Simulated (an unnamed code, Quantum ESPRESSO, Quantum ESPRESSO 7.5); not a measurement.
## 1T-HfS2, 1 layer: biaxial strain by an ASE script

Wanted: deformation of the bands of 1T-HfS2, 1 layer, driven from Python.

Calculated with Quantum ESPRESSO 7.5; plane-wave DFT, PBE, GBRV ultrasoft pseudopotentials (geometry by the unnamed code with PAW datasets; geometry under PBE).

## Step 1: Starting point

The cell holds 3 atoms: 2 S and 1 Hf. Its edges and angles: a = 3.640 Å, b = 3.640 Å, c = 18.212 Å, α = 90.0°, β = 90.0°, γ = 120.0°. It derives from HfS2. Vacuum lies along c.

## Step 2: Relaxation with the unnamed code

The geometry comes first, from a plane-wave PAW code, so that the later runs on this slab share one structure.

Contents of input.yaml:

```yaml
crystal:
  lattice:
    - [3.64, 0.0, 0.0]
    - [-1.82, 3.1523324698, 0.0]
    - [0.0, 0.0, 18.2121591907]
  atoms:
    - { symbol: S, position: [0.6666666667, 0.3333333333, 0.4118127852] }
    - { symbol: Hf, position: [0.0, 0.0, 0.5] }
    - { symbol: S, position: [0.3333333333, 0.6666666667, 0.5881872148] }
kpoints:
  mp_grid: { grid: [12, 12, 1] }
hamiltonian:
  xc: pbe
scf:
  occupations: { method: fermi_dirac, width: 0.05 }
  convergence: { dr2_threshold: 1.0e-08 }
efield:
  axis: 3
  dipole_correction: true
  ramp_position: 0.97
  ramp_width: 0.04
relax:
  f_tol: 0.01
  cell: { fix: [c, alpha, beta] }
output:
  write_potential: true
  write_density: true
  volumetric_format: npy
```

Started as:

```bash
$ dft run input.yaml --threads 2 --pin off --max-ram 4096MiB --backend cpu --events-out ev --progress --plain --runs-dir out
```

Numbers of over 12 decimals in the logs are rounded to 6 here.

Log:

```text
Warning: relax.cell: scf.convergence.dr2_threshold = 1e-8 eV is looser than the 3e-10 eV advised for a relaxation that steers and ends on the stress (1e-10 eV for each atom of the cell: 3). What an SCF threshold leaves in a stress goes as its square root, and in the free energy as the threshold itself, and one threshold admits the most on a small cell: [figures from the program's tests cut] Set scf.convergence.dr2_threshold to 3e-10 eV or tighter. The threshold is an SCF's pass mark: one that does not reach it within its budget of iterations ends unconverged, or closes short of it on a stop that the run arms, and scf.convergence.dr2_threshold's page says what that costs each kind of run
Engine: dft, x86_64-unknown-linux-gnu
Pseudopotentials: kind: paw
Pseudopotential: S, paw, valence charge 6, recommended cutoff 420 eV (normal), S.paw
Pseudopotential: Hf, paw, valence charge 26, recommended cutoff 420 eV (normal), Hf.paw
Functional definition: PBE
  parameter kappa = 0.804
  parameter beta = 0.066725
  exchange = pbe_x(kappa = kappa, mu = beta*pi^2/3)
  correlation = pbe_c(beta = beta)
Crystal: 3 atoms, lattice volume = 208.975 Å³
Basis set: ecut = 420 eV, 4045 PW (Γ), exchange–correlation on 50×50×250 points (8 copies of the dense FFT grid, shifted against one another)
Bands: 23, of which v1, the nominal top of the filled ones, is band 19 counted from 1 (18 counted from 0)
Symmetry: 6 space group operations
k-points: 19 of 144 (time reversal used)
Non-local potential: S, projectors of the file, l = 0: 2, l = 1: 2, l = 2: 2
Non-local potential: Hf, projectors of the file, l = 0: 3, l = 1: 2, l = 2: 2, l = 3: 3
PAW form: soft (Blöchl's): semilocal exchange-correlation on the pseudo side does not see the compensation charge
PAW one-centre angular grid: S, 110 points (default); XC on 64 Gauss nodes
PAW one-centre angular grid: Hf, 590 points (default); XC on 64 Gauss nodes
Initial density: superposition of atomic densities (neutral atoms: chi_scale 0, normalization atom), corrected by the library's trained network
Initial wavefunctions: pseudopotential atomic-orbital guess
Functional: x = pbe(κ = 0.804, μ = 0.219515), c = pbe(β = 0.066725)
SCF iter   1: F=—  HF=-17529.939256 eV  |F-HF|=—  |Δ(HF+E_count)|=         —  Δρ=8.91e-4  dr2=3.43e-3  ethr=1.77e-3  p=0.001 e·Å  D=4.60e-4 V/Å  ΔV_dip=-0.01 eV  dr2_dipole=1.02e-6  V_vac-E_F(+/−)=5.71/5.72 eV  ⟨swp⟩=7.3  Hψ=2093  notcnv=0
efield: sawtooth ramp at fractional position 0.9700 (set: `efield.ramp_position`, or a place that a band, a saddle search or an elastic batch's reference lends), width 0.0400; the density the first Hamiltonian is built on has a dipole p = 0.001 e·Å; the dipole correction subtracts the counter field D = 4.60e-4 V/Å, which shifts the + side's vacuum level by -0.01 eV against the − side's; the planar-averaged density in the ramp window peaks in size at 4.4e-5 e/Å³
preconditioner: auto → Resta (q_TF=auto, 2.054 Å⁻¹)  ε∞=2.5  [insulator: Δε(μ)=0.826 eV  Ē_g=11.504 eV  σ=0.050 eV  W_gap=1.00  n_scr=28 (ndim 8)  ℏωp=14.1 eV  f_vac=0.649  D(μ)=0.00/eV (n_scr^D=0)  ε∞_Penn≈2.5  vacuum switching on, ρ_ref=9.6e-3 e/Å³]
SCF iter   2: F=—  HF=-17529.938425 eV  |F-HF|=—  |Δ(HF+E_count)|=   8.31e-4  Δρ=5.31e-4  dr2=6.09e-4  ethr=9.02e-6  p=0.000 e·Å  D=4.77e-5 V/Å  ΔV_dip=-0.00 eV  dr2_dipole=5.79e-7  V_vac-E_F(+/−)=5.80/5.80 eV  ⟨swp⟩=2.1  Hψ=960  notcnv=0
SCF iter   3: F=—  HF=-17529.938830 eV  |F-HF|=—  |Δ(HF+E_count)|=   4.04e-4  Δρ=2.30e-4  dr2=2.07e-4  ethr=1.60e-6  p=0.000 e·Å  D=2.13e-4 V/Å  ΔV_dip=-0.00 eV  dr2_dipole=1.55e-6  V_vac-E_F(+/−)=5.82/5.83 eV  ⟨swp⟩=2.8  Hψ=808  notcnv=0
SCF iter   4: F=—  HF=-17529.939071 eV  |F-HF|=—  |Δ(HF+E_count)|=   2.42e-4  Δρ=7.60e-5  dr2=2.07e-5  ethr=5.44e-7  p=-0.000 e·Å  D=-1.93e-4 V/Å  ΔV_dip=0.00 eV  dr2_dipole=2.28e-6  V_vac-E_F(+/−)=5.85/5.85 eV  ⟨swp⟩=2.0  Hψ=714  notcnv=0
SCF iter   5: F=—  HF=-17529.939028 eV  |F-HF|=—  |Δ(HF+E_count)|=   4.31e-5  Δρ=3.92e-5  dr2=1.69e-5  ethr=5.43e-8  p=0.000 e·Å  D=2.70e-4 V/Å  ΔV_dip=-0.00 eV  dr2_dipole=4.64e-6  V_vac-E_F(+/−)=5.86/5.86 eV  ⟨swp⟩=2.2  Hψ=731  notcnv=0
SCF iter   6: F=—  HF=-17529.939028 eV  |F-HF|=—  |Δ(HF+E_count)|=   1.32e-7  Δρ=1.82e-5  dr2=1.07e-6  ethr=4.45e-8  p=-0.000 e·Å  D=-6.34e-5 V/Å  ΔV_dip=0.00 eV  dr2_dipole=1.82e-7  V_vac-E_F(+/−)=5.86/5.86 eV  ⟨swp⟩=2.0  Hψ=501  notcnv=0
SCF iter   7: F=—  HF=-17529.938993 eV  |F-HF|=—  |Δ(HF+E_count)|=   3.56e-5  Δρ=7.57e-6  dr2=8.16e-8  ethr=2.82e-9  p=-0.000 e·Å  D=-4.00e-6 V/Å  ΔV_dip=0.00 eV  dr2_dipole=2.28e-10  V_vac-E_F(+/−)=5.86/5.86 eV  ⟨swp⟩=3.0  Hψ=736  notcnv=0
SCF iter   8: F=-17529.938993 eV  HF=-17529.938993 eV  |F-HF|=5.09e-9  |Δ(HF+E_count)|=   5.57e-7  Δρ=9.38e-7  dr2=1.44e-9  ethr=2.63e-11  p=0.000 e·Å  D=6.46e-7 V/Å  ΔV_dip=-0.00 eV  dr2_dipole=5.56e-12  V_vac-E_F(+/−)=5.86/5.86 eV  ⟨swp⟩=7.1  Hψ=3302  notcnv=0
SCF 1 converged in 8 iterations: F = -17529.938993 eV  dr2 = 1.44e-9
  greatest PAW one-centre occupation: 0.999 electrons in one spin orbital (limit 2), on the Hf atom at site 1 (counted from 0), in its partial waves of l = 0
relax step   1: F+E_penalty+E_count = -17529.93899316 eV  Δ(F+E_penalty+E_count) = +0.000e0 eV  max|allowed force component| = 1.674e0 eV/Å  Δτ_max = 0.0000 Å  P = -2.455 GPa  Ω = 208.975 Å³  fix = [c, alpha, beta]  reactions: c -4.122 GPa  (8 SCF iters, accepted)
Crystal: 3 atoms, lattice volume = 207.940 Å³
Basis set: ecut = 420 eV, 3985 PW (Γ), exchange–correlation on 50×50×250 points (8 copies of the dense FFT grid, shifted against one another)
Initial density: handed on by an earlier stage of this run
Initial wavefunctions: those handed on with the density
iter 1 solved again at ethr=7.05e-4 eV; its pass at ethr=3.10e-3 eV (dr2=2.68e-1 eV) is discarded
SCF iter   1: F=—  HF=-17530.253613 eV  |F-HF|=—  |Δ(HF+E_count)|=         —  Δρ=6.50e-3  dr2=3.25e-1  ethr=7.05e-4  p=0.000 e·Å  D=6.74e-7 V/Å  ΔV_dip=-0.00 eV  dr2_dipole=1.70e-11  V_vac-E_F(+/−)=5.98/5.98 eV  ⟨swp⟩=1.2  Hψ=2676  notcnv=0
efield: sawtooth ramp at fractional position 0.9700 (set: `efield.ramp_position`, or a place that a band, a saddle search or an elastic batch's reference lends), width 0.0400; the density the first Hamiltonian is built on has a dipole p = 0.000 e·Å; the dipole correction subtracts the counter field D = 6.74e-7 V/Å, which shifts the + side's vacuum level by -0.00 eV against the − side's; the planar-averaged density in the ramp window peaks in size at 5.0e-8 e/Å³
[...]
SCF iter   5: F=—  HF=-17530.205265 eV  |F-HF|=—  |Δ(HF+E_count)|=   7.76e-5  Δρ=3.77e-5  dr2=2.73e-6  ethr=7.24e-8  p=-0.000 e·Å  D=-9.14e-7 V/Å  ΔV_dip=0.00 eV  dr2_dipole=6.89e-11  V_vac-E_F(+/−)=5.78/5.78 eV  ⟨swp⟩=2.0  Hψ=722  notcnv=0
SCF iter   6: F=—  HF=-17530.205242 eV  |F-HF|=—  |Δ(HF+E_count)|=   2.29e-5  Δρ=7.27e-6  dr2=9.78e-8  ethr=7.18e-9  p=0.000 e·Å  D=4.05e-6 V/Å  ΔV_dip=-0.00 eV  dr2_dipole=6.86e-10  V_vac-E_F(+/−)=5.78/5.78 eV  ⟨swp⟩=2.2  Hψ=615  notcnv=0
SCF iter   7: F=—  HF=-17530.205242 eV  |F-HF|=—  |Δ(HF+E_count)|=   9.92e-8  Δρ=2.14e-6  dr2=4.76e-8  ethr=2.63e-11  p=-0.000 e·Å  D=-1.57e-5 V/Å  ΔV_dip=0.00 eV  dr2_dipole=1.23e-8  V_vac-E_F(+/−)=5.78/5.78 eV  ⟨swp⟩=10.3  Hψ=3498  notcnv=0
SCF iter   8: F=-17530.205242 eV  HF=-17530.205242 eV  |F-HF|=2.34e-9  |Δ(HF+E_count)|=   6.48e-9  Δρ=1.08e-6  dr2=3.69e-9  ethr=2.63e-11  p=0.000 e·Å  D=3.69e-6 V/Å  ΔV_dip=-0.00 eV  dr2_dipole=5.61e-10  V_vac-E_F(+/−)=5.78/5.78 eV  ⟨swp⟩=7.7  Hψ=3036  notcnv=0
SCF 3 converged in 8 iterations: F = -17530.205242 eV  dr2 = 3.69e-9
relax step   3: F+E_penalty+E_count = -17530.20524224 eV  Δ(F+E_penalty+E_count) = -2.565e-2 eV  max|allowed force component| = 5.827e-2 eV/Å  Δτ_max = 0.0392 Å  P = -0.117 GPa  Ω = 210.603 Å³  energy of the carried Pulay correction = -6.544e-5 eV  fix = [c, alpha, beta]  reactions: c -0.129 GPa  (8 SCF iters, accepted)
[...]
relax step   4: F+E_penalty+E_count = -17530.20558338 eV  Δ(F+E_penalty+E_count) = -3.411e-4 eV  max|allowed force component| = 2.196e-3 eV/Å  Δτ_max = 0.0037 Å  P = -0.006 GPa  Ω = 210.322 Å³  energy of the carried Pulay correction = -5.416e-5 eV  fix = [c, alpha, beta]  reactions: c -0.006 GPa  (7 SCF iters, accepted)
Initial wavefunctions: pseudopotential atomic-orbital guess (no wavefunctions were taken with the density)
iter 1 solved again at ethr=1.93e-7 eV; its pass at ethr=3.10e-3 eV (dr2=7.35e-5 eV) is discarded
SCF iter   1: F=—  HF=-17530.205749 eV  |F-HF|=—  |Δ(HF+E_count)|=         —  Δρ=4.14e-6  dr2=9.23e-9  ethr=1.93e-7  p=0.000 e·Å  D=1.19e-6 V/Å  ΔV_dip=-0.00 eV  dr2_dipole=1.67e-10  V_vac-E_F(+/−)=5.78/5.78 eV  ⟨swp⟩=4.3  Hψ=3731  notcnv=0
efield: sawtooth ramp at fractional position 0.9700 (set: `efield.ramp_position`, or a place that a band, a saddle search or an elastic batch's reference lends), width 0.0400; the density the first Hamiltonian is built on has a dipole p = 0.000 e·Å; the dipole correction subtracts the counter field D = 1.19e-6 V/Å, which shifts the + side's vacuum level by -0.00 eV against the − side's; the planar-averaged density in the ramp window peaks in size at 4.4e-8 e/Å³
eigensolver tolerance schedule: the retry pair's looser diagonalisation over-reported the residual by 7960.31 of it (diagonalisation noise at 0.99 of the residual, at the tolerance the schedule requests for it); recorded, not acted on — ethr = c·dr2/N_el stays at c = 1.0e-1
preconditioner: auto → Resta (q_TF=auto, 2.051 Å⁻¹)  ε∞=2.4  [insulator: Δε(μ)=1.307 eV  Ē_g=11.674 eV  σ=0.050 eV  W_gap=1.00  n_scr=28 (ndim 8)  ℏωp=14.0 eV  f_vac=0.665  D(μ)=0.00/eV (n_scr^D=0)  ε∞_Penn≈2.4  vacuum switching on, ρ_ref=9.9e-3 e/Å³]
SCF iter   2: F=—  HF=-17530.205647 eV  |F-HF|=—  |Δ(HF+E_count)|=   1.02e-4  Δρ=3.35e-6  dr2=2.46e-8  ethr=2.43e-11  p=-0.000 e·Å  D=-2.42e-6 V/Å  ΔV_dip=0.00 eV  dr2_dipole=1.87e-10  V_vac-E_F(+/−)=5.78/5.78 eV  ⟨swp⟩=4.2  Hψ=1397  notcnv=0
SCF iter   3: F=-17530.205647 eV  HF=-17530.205647 eV  |F-HF|=3.76e-7  |Δ(HF+E_count)|=   1.92e-7  Δρ=1.65e-6  dr2=1.71e-9  ethr=2.43e-11  p=0.000 e·Å  D=6.02e-8 V/Å  ΔV_dip=-0.00 eV  dr2_dipole=1.34e-11  V_vac-E_F(+/−)=5.78/5.78 eV  ⟨swp⟩=9.3  Hψ=3559  notcnv=0
SCF 5 converged in 3 iterations: F = -17530.205647 eV  dr2 = 1.71e-9
relax step   5: F+E_penalty+E_count = -17530.20564723 eV  Δ(F+E_penalty+E_count) = -6.384e-5 eV  max|allowed force component| = 2.245e-3 eV/Å  Δτ_max = 0.0000 Å  P = -0.005 GPa  Ω = 210.322 Å³  fix = [c, alpha, beta]  reactions: c -0.005 GPa  stress off target by 5.75e-3 GPa on what of the cell is left free  SCF on the basis re-selected at this cell (its energy is not comparable with the rows above)  (3 SCF iters)
basis re-selected at this cell: Δ(F+E_penalty+E_count) = -6.384e-5 eV, ΔP = +0.001 GPa vs the last step (what re-selecting the basis moved, of the pressure what is left beyond the Pulay correction that the steps carried, after the strain that the cell walked since its last selection, with what the two solves' SCF thresholds leave and, on support functions, any second-order correction that the steps lacked; it is no m [...]
WARN: The input density's exchange-correlation potential varies sharply where the density is thin. Do not read a vacuum level from v_tot or v_xc, or from such a field of the output density. On a cell that repeats whose density bears no net charge and no dipole along the vacuum's axis use v_es (v_loc + v_h of the components); under efield.dipole_correction with no amplitude use v_es + v_field, which holds any external [...]
SCF converged after 3 iterations
Free energy (F): -17530.205647 eV
Harris-Foulkes:  -17530.205647 eV  (|F-HF|=3.76e-7)
Internal energy: -17530.205647 eV  (E = F + TS)
E sigma→0 (E₀):  -17530.205647 eV
Entropy (-TS):   -0.000000 eV (-0.000 meV/atom)
Fermi energy:    -0.895718 eV
Dipole field:    D = -0.000005 V/Å  (p = -0.000006 e·Å, saw-weighted, corrected)
Work function:   Φ+ = 5.7771 eV   Φ− = 5.7771 eV
Levels:          The Fermi level and band energies are counted from a zero that moves with the ramp; work functions are not
--- Per-component energies (eV) ---
  E_band       = -605.987957
  E_kinetic    = 632.999702
  E_local      = -29337.054469  (includes V_loc(G=0)·N_el)
  E_nonlocal   = -1187.009893
  E_hartree    = 14154.747331
  E_xc         = -493.549271
  E_vxc        = -440.022962  (∫ρ·V_xc dr)
  E_paw        = -8127.194311  (= ΣΔE_a)
  E_vpaw       = 1415.608063  (= ΣTr[D̂ρ^β])
  E_aug_tail   = 0.000002  (compensation charges beyond the density's cutoff)
  E_efield     = 0.000000  (sawtooth field / dipole correction)
  E_vefield    = 0.000033  (∫n·V_field dr)
  E_ewald      = 6826.855261
  E_smearing   = -0.000000  (= −TS)
  E_closure    = 0.000000  (closes the sum)
  Σ components = -17530.205647   (vs F -17530.205647, Δ=0.00e0)
--- Forces (eV/Å), atoms counted from 1 ---
  atom   1  S      0.00000000     0.00000000     0.00222656
  atom   2  Hf     0.00000000     0.00000000     0.00002016
  atom   3  S      0.00000000     0.00000000    -0.00224457
  max |Σ_I F_I| component: 2.15e-6 eV/Å
--- Stress (GPa, compression-positive) ---
       -0.005752      -0.000000       0.000000
        0.000000      -0.005752       0.000000
        0.000000       0.000000      -0.004960
  P = ⅓ Tr σ = -0.0055 GPa (-0.055 kbar)
--- Band table (eV; the first three rows and the last of 19) ---
  k-point 0: bands = [... 15 lower, -4.1216, -2.3530, -1.5243, -1.5243, 0.5491, 0.5491, 1.2934, 3.7831]
  k-point 1: bands = [... 15 lower, -4.0797, -2.1933, -2.0221, -1.7196, 0.5769, 0.7950, 1.4507, 3.7180]
  k-point 2: bands = [... 15 lower, -3.9762, -3.0007, -2.0943, -1.9705, 0.4292, 1.3038, 1.8084, 3.3598]
  k-point 18: bands = [... 15 lower, -4.8930, -3.3337, -3.3337, -3.2653, 1.2598, 2.1011, 2.1011, 4.3798]
--- Relaxed structure (4 steps of the walk, 4 accepted, 1 SCFs on fresh bases) ---
  F+E_penalty+E_count = -17530.20564723 eV   max|allowed force component| = 2.245e-3 eV/Å   (the final SCF, on the basis selected at the relaxed cell)
  cell:  # Å, volume = 210.3217 Å³
    - [3.651708, 8.665377639832007e-19, 0]
    - [-1.825854, 3.162472, 0]
    - [0, 0, 18.2121591907]
  atoms:
    - { symbol: S, position: [0.666667, 0.333333, 0.420569] }
    - { symbol: Hf, position: [0, 0, 0.500000] }
    - { symbol: S, position: [0.333333, 0.666667, 0.579431] }
```

Wall time 8 s (2 threads of AMD EPYC 9R45, shared host); peak memory 0.53 GiB.

The steps of the relaxation:

| step | energy less that of the first step (eV) | largest force component (eV/Å) | pressure (GPa) | volume (Å³) |
| --- | --- | --- | --- | --- |
| 1 | 0.0000 | 1.6737 | -2.45 | 208.98 |
| 2 | -0.2406 | 0.5401 | 1.06 | 207.94 |
| 3 | -0.2662 | 0.0583 | -0.12 | 210.60 |
| 4 | -0.2666 | 0.0022 | -0.01 | 210.32 |
| 5* | -0.2667 | 0.0022 | -0.01 | 210.32 |

Relaxation steps marked * repeat the geometry before them on a plane-wave basis chosen anew for their cell, so energy and pressure can jump there.

Forces are held to the 6 operations that the run works with; a distortion that breaks them can't arise in this run.

| cell as run | before | after | change |
| --- | --- | --- | --- |
| a (Å) | 3.640 | 3.652 | +0.3 % |
| b (Å) | 3.640 | 3.652 | +0.3 % |

The atoms that moved most (Å, along periodic axes as changes of fractional coordinates times the final cell, across vacuum about the mean position):

| atom | dx | dy | dz | length |
| --- | --- | --- | --- | --- |
| S1 | 0.000 | 0.000 | 0.159 | 0.159 |
| S3 | 0.000 | 0.000 | -0.159 | 0.159 |

The relaxed structure:

```cif
data_structure
_symmetry_space_group_name_H-M 'P 1'
_symmetry_Int_Tables_number 1
_cell_length_a 3.6517
_cell_length_b 3.6517
_cell_length_c 18.2122
_cell_angle_alpha 90.000
_cell_angle_beta 90.000
_cell_angle_gamma 120.000
_cell_volume 210.32
loop_
_atom_site_label
_atom_site_type_symbol
_atom_site_fract_x
_atom_site_fract_y
_atom_site_fract_z
_atom_site_occupancy
S1 S 0.66667 0.33333 0.42057 1
Hf2 Hf 0.00000 0.00000 0.50000 1
S3 S 0.33333 0.66667 0.57943 1
```

Read from the output:

* free energy: -17530.2056 eV
* Fermi energy: -0.8957 eV
* gap by band count: 1.307 eV
* symmetry operations: 6
* dipole along the normal: -5.52e-6 e·Å
* vacuum level at the upper face over a Fermi level inside the gap: 5.777 eV
* vacuum level at the lower face over a Fermi level inside the gap: 5.777 eV

(Part 1 of 2 ends here.)

[Logs are printed without paths, hosts, clocks, repeated set-up lines and the standing remarks that a program may print on its own settings, such as how far it seeks lower states.]

[Hosts, paths, dates, database ids (printed as entryN), source tags and the programs' standing remarks are cut or masked in the printed files.]

[Maps of the electrostatic potential energy from the unnamed code leave out the sawtooth potential of an applied field or a dipole correction, so their vacuum need not be flat; planar profiles and work functions include it.]
